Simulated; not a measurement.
# Quasiparticle gap of AlP (honeycomb monolayer)

Wanted: the gap of AlP (honeycomb monolayer) with a many-body correction, and the time that it takes.

Method: LDA, then G0W0 on it, plane waves, PAW.

## Step 1: The starting structure

The cell holds 2 atoms: 1 Al and 1 P. Its edges and angles: a = 3.894 Å, b = 3.894 Å, c = 23.200 Å, α = 90.0°, β = 90.0°, γ = 120.0°. Vacuum lies along c.

The structure was relaxed with LDA. The runs that relaxed it are not among those shown. The Coulomb interaction is cut off across the vacuum.

The logs state that the PAW files were generated under PBE.

## Step 2: The LDA band structure

Levels along a band path and on the mesh show where this functional puts the band edges.

This step: DFT, LDA, plane waves, PAW; PAW set soft_1.

The input, input.yaml:

```yaml
crystal:
  lattice:
    - [3.8935174208, 0.0, 0.0]
    - [-1.9467587104, 3.3718849965, 0.0]
    - [0.0, 0.0, 23.2]
  atoms:
    - { symbol: Al, position: [0.3333333333, 0.6666666667, 0.4996058918] }
    - { symbol: P, position: [0.6666666667, 0.3333333333, 0.5003941082] }
  periodic: [true, true, false]
kpoints:
  mp_grid: { grid: [6, 6, 1] }
  band_path:
    path:
      - [0, 0, 0]
      - [0.5, 0, 0]
      - [0.3333333333333, 0.3333333333333, 0]
      - [0, 0, 0]
    npoints: 10
hamiltonian:
  xc: lda
  pseudopotentials: { kind: paw, paw: { folder: soft_1 }, xc_functional: pbe }
scf:
  occupations: { method: fermi_dirac, width: 0.02 }
  n_extra_bands: 4
output:
  eigenvalues: true
  write_density: true
  write_potential: true
  elf: true
  volumetric_format: npy
```

On the command line:

```bash
$ dft run input.yaml --threads 4 --pin off --max-ram 17510MiB --backend cpu --events-out ev --progress --plain --runs-dir out
```

Numbers of over 12 decimals in the logs are rounded to 6 here.

Output:

```text
scf.n_extra_bands = 4 over 4 filled bands (N_el = 8.0): the run solves 8 bands
Engine: dft, aarch64-unknown-linux-gnu
Pseudopotentials: kind: paw
Pseudopotential: Al, paw, valence charge 3, recommended cutoff 420 eV (normal), soft_1/Al.paw
Pseudopotential: P, paw, valence charge 5, recommended cutoff 420 eV (normal), soft_1/P.paw
Functional definition: SPW92
  exchange = slater_x
  correlation = pw_c
Crystal: 2 atoms, lattice volume = 304.581 Å³
Basis set: ecut = 420 eV, 6005 PW (Γ)
Bands: 8, of which v1, the nominal top of the filled ones, is band 4 counted from 1 (3 counted from 0)
Symmetry: 6 space group operations
Space group: P3m1 (ITA 156), of the structure as read, at distance tolerance 6.7e-5 Å
k-points: 7 of 36 (time reversal used)
Non-local potential: Al, projectors of the file, l = 0: 2, l = 1: 2, l = 2: 1
Non-local potential: P, projectors of the file, l = 0: 2, l = 1: 2, l = 2: 1
PAW form: soft (Blöchl's): semilocal exchange-correlation on the pseudo side does not see the compensation charge
PAW frozen core: Al, regenerated for the run's functional, and the local potential with it (the file was generated under x = pbe(κ = 0.804, μ = 0.219515), c = pbe(β = 0.066725))
PAW frozen core: P, regenerated for the run's functional, and the local potential with it (the file was generated under x = pbe(κ = 0.804, μ = 0.219515), c = pbe(β = 0.066725))
PAW one-centre angular grid: Al, 110 points (default); XC on 64 Gauss nodes
PAW one-centre angular grid: P, 110 points (default); XC on 64 Gauss nodes
Initial density: superposition of atomic densities (neutral atoms: chi_scale 0, normalization atom)
Initial wavefunctions: pseudopotential atomic-orbital guess
Functional: x = slater, c = lda
SCF iter   1: F=—  HF=-1239.556970 eV  |F-HF|=—  |Δ(HF+E_count)|=         —  Δρ=2.02e-2  dr2=2.26e0  ethr=3.10e-3  ⟨swp⟩=12.6  Hψ=823  notcnv=0
preconditioner: auto → none  [insulator: Δε(μ)=2.734 eV  Ē_g=9.659 eV  σ=0.020 eV  W_gap=1.00  n_scr=10 (ndim 8)  ℏωp=6.0 eV  f_vac=0.735  D(μ)=0.00/eV (n_scr^D=0)  ε∞_Penn≈1.4]
SCF iter   2: F=—  HF=-1238.816552 eV  |F-HF|=—  |Δ(HF+E_count)|=   7.40e-1  Δρ=7.72e-3  dr2=1.51e-1  ethr=3.10e-3  ⟨swp⟩=4.6  Hψ=222  notcnv=0
SCF iter   3: F=—  HF=-1238.769757 eV  |F-HF|=—  |Δ(HF+E_count)|=   4.68e-2  Δρ=3.20e-3  dr2=2.79e-2  ethr=1.88e-3  ⟨swp⟩=2.9  Hψ=110  notcnv=0
SCF iter   4: F=—  HF=-1238.766251 eV  |F-HF|=—  |Δ(HF+E_count)|=   3.51e-3  Δρ=1.53e-3  dr2=2.08e-2  ethr=3.49e-4  ⟨swp⟩=3.7  Hψ=135  notcnv=0
SCF iter   5: F=—  HF=-1238.761222 eV  |F-HF|=—  |Δ(HF+E_count)|=   5.03e-3  Δρ=3.82e-4  dr2=5.68e-4  ethr=2.60e-4  ⟨swp⟩=2.9  Hψ=105  notcnv=0
SCF iter   6: F=—  HF=-1238.761191 eV  |F-HF|=—  |Δ(HF+E_count)|=   3.11e-5  Δρ=6.09e-5  dr2=1.15e-5  ethr=7.10e-6  ⟨swp⟩=3.4  Hψ=148  notcnv=0
SCF iter   7: F=—  HF=-1238.761195 eV  |F-HF|=—  |Δ(HF+E_count)|=   3.35e-6  Δρ=2.62e-5  dr2=2.09e-6  ethr=1.44e-7  ⟨swp⟩=2.9  Hψ=96  notcnv=0
SCF iter   8: F=-1238.761194 eV  HF=-1238.761194 eV  |F-HF|=2.44e-8  |Δ(HF+E_count)|=   3.15e-7  Δρ=4.00e-6  dr2=5.19e-8  ethr=1.25e-9  ⟨swp⟩=5.3  Hψ=364  notcnv=0
SCF 1 converged in 8 iterations: F = -1238.761194 eV  dr2 = 5.19e-8
  greatest PAW one-centre occupation: 0.767 electrons in one spin orbital (limit 2), on the P atom at site 1 (counted from 0), in its partial waves of l = 0
NSCF: frozen V_eff on 31 k-points
WARN: The output density's exchange-correlation potential varies sharply where the density is thin. Do not read a vacuum level from v_tot or v_xc, or from such a field of the output density. On a cell that repeats whose density bears no net charge and no dipole along the vacuum's axis use v_es (v_loc + v_h of the components); under efield.dipole_correction with no amplitude use v_es + v_field, which holds any externa [...]
SCF converged after 8 iterations
Free energy (F): -1238.761194 eV
Harris-Foulkes:  -1238.761194 eV  (|F-HF|=2.44e-8)
Internal energy: -1238.761194 eV  (E = F + TS)
E sigma→0 (E₀):  -1238.761194 eV
Fermi energy:    -4.410215 eV
--- Per-component energies (eV) ---
  E_band       = -78.189346
  E_kinetic    = 90.603630
  E_local      = -2327.594711  (includes V_loc(G=0)·N_el)
  E_nonlocal   = 44.896770
  E_hartree    = 1107.668557
  E_xc         = -108.387556
  E_vxc        = -89.146450  (∫ρ·V_xc dr)
  E_paw        = -974.715645  (= ΣΔE_a)
  E_vpaw       = -12.288938  (= ΣTr[D̂ρ^β])
  E_aug_tail   = -0.000004  (compensation charges beyond the density's cutoff)
  E_ewald      = 928.594696
  E_core_change = 0.173068  (= ΣΔE_core)
  E_smearing   = -0.000000  (= −TS)
  E_closure    = 0.000000  (closes the sum)
  Σ components = -1238.761194   (vs F -1238.761194, Δ=0.00e0)
--- Band table (eV; the first three rows and the last of 7) ---
  k-point 0: bands = ["-16.2316", "-7.5361", "-6.4658", "-6.4658", "-3.1386", "-1.0818", "-0.9973", "-0.9973"]
  k-point 1: bands = ["-15.9784", "-7.9326", "-7.2557", "-6.7902", "-2.4170", "-1.2172 (-1.2172°)", "-0.3094", "-0.2207"]
  k-point 2: bands = ["-15.3290", "-9.9487", "-7.2923", "-6.4962", "-2.9576", "-1.9112", "-0.1777", "1.2443"]
  k-point 6: bands = ["-14.6299", "-10.6680", "-9.1428", "-5.5418", "-2.9439", "-0.2781", "0.4119", "0.7083"]
  ° read free of the cell's end (the report's vacuum.weakly_bound_levels)
```

Elapsed: 1.8 s, on 4 threads of Arm Neoverse V2, shared host; peak memory 0.41 GiB; 6.2 s of CPU time.

Numbers from this step:

```yaml
filled_bands: 4
gap: 2.271 eV
valence_top_at: K
conduction_bottom_at: M
least_direct_gap: 2.597 eV
cell_height: 23.2 Å
thickness_between_outer_atoms: 0.01829 Å
ionisation_potential_top_face: 5.566 eV
electron_affinity_top_face: 3.295 eV
```

Over mesh and path the gap is 2.271 eV, from k = (0.333, 0.333, 0.000) to k = (0.500, 0.000, 0.000). The least direct gap found is 2.597 eV, at k = (0.500, 0.000, 0.000). The program's warnings for this run: xc potential rough in thin density.

Electronic bands along the path, in eV, zero at the top of the highest nominally filled band; v1 is the highest filled band, c1 the lowest empty one:

| point | v4 | v3 | v2 | v1 | c1 | c2 | c3 | c4 |
| --- | --- | --- | --- | --- | --- | --- | --- | --- |
| Γ | -10.69 | -1.99 | -0.92 | -0.92 | 2.40 | 4.46 | 4.54 | 4.54 |
| halfway | -10.14 | -3.45 | -1.52 | -1.38 | 2.91 | 4.56 | 4.74 | 6.25 |
| M | -9.32 | -5.37 | -1.96 | -0.33 | 2.27 | 2.53 | 6.82 | 7.32 |
| halfway | -9.22 | -5.25 | -2.86 | -0.19 | 2.59 | 3.77 | 6.13 | 6.84 |
| K | -9.09 | -5.13 | -3.60 | 0.00 | 2.60 | 5.26 | 5.95 | 6.25 |
| halfway | -9.98 | -3.75 | -2.06 | -1.19 | 4.06 | 4.26 | 4.47 | 5.51 |
| Γ | -10.69 | -1.99 | -0.92 | -0.92 | 2.40 | 4.46 | 4.54 | 4.54 |

The electronic bands as a text plot (rows in eV, shown from -8.0 to 4.5 only):

```
    4.3 |+++++++++                  +             +++++++++++++++
    3.8 |           ++             +              ++  +++
    3.2 |     ++++    ++++        +            +++       ++++
    2.7 | ++++    ++++++  +++++++++++++++++++++              +++
    2.2 |+              +++++++                                 +
    1.7 |
    1.1 |
    0.6 |
    0.1 |                           *********
   -0.4 |               ************         *****
   -0.9 |*******    ****                          ****     ******
   -1.5 |   **  ******                                *****
   -2.0 |*******      **********                    **     ******
   -2.5 |                       ***               **     **
   -3.0 |       **                 **        *****    ***
   -3.6 |         **                 ********       **
   -4.1 |           **                            **
   -4.6 |             **                       ***
   -5.1 |               ***********************
   -5.6 |
   -6.2 |
   -6.7 |
   -7.2 |
   -7.7 |
         Γ                   M           K                      Γ
```

Valence density in the ca plane at fractional y = 0.333, with atoms of P within 0.2 Å of it. It is the smooth field of the valence electrons, not physical close to the nuclei.

Ten steps, logarithmic in the rise over the least value, from '0' (0.00 e/Å³) to '9' (0.70 e/Å³), each cell a mean:
```
00000000000000001246789986431000000000000000
00000000000000001357999997532000000000000000
00000000000000012358998998642100000000000000
00000000000000012358997998642100000000000000
00000000000000001357999997532100000000000000
00000000000000001346899986431000000000000000
00000000000000001235678775421000000000000000
00000000000000001234566664321000000000000000
00000000000000001234566654321000000000000000
00000000000000001235677765421000000000000000
```
Columns run along c (16.0 Å, from fractional 0.16 to 0.84 of the cell), rows up along a (3.9 Å). Atoms in or near the plane, at fractional coordinates: P at (0.50, 0.67).

ELF in the ca plane at fractional y = 0.333, with atoms of P within 0.2 Å of it. It is the smooth field of the valence electrons, not physical close to the nuclei.

Ten even steps from '0' (0.00) to '9' (0.84), each cell a mean:
```
00000000000000002468999998642100000000000000
00000000000000013689987899864200000000000000
00000000000000124689930299975210000000000000
00000000000000124789930299975310000000000000
00000000000000024689986799864200000000000000
00000000000000012468999998742100000000000000
00000000000000001246788876421000000000000000
00000000000000000013444442100000000000000000
00000000000000000012344432100000000000000000
00000000000000000135788875320000000000000000
```
Columns run along c (16.0 Å, from fractional 0.16 to 0.84 of the cell), rows up along a (3.9 Å). Atoms in or near the plane, at fractional coordinates: P at (0.50, 0.67).

(Continued in part 2 of 2.)

[Paths, hosts, dates, memory and timing lines, banners, echoed tables and standing remarks are left out of the program output.]

[Logs are printed without paths, hosts, clocks, repeated set-up lines and the standing remarks that a program may print on its own settings, such as how far it seeks lower states.]

[Runs of the session that timed out or met a known fault of the program may be left out.]

[Cells called generated may have been cut or substituted from an entry of the Crystallography Open Database or the Materials Project.]

[Hosts, paths, dates, database ids (printed as entryN), source tags and the programs' standing remarks are cut or masked in the printed files.]
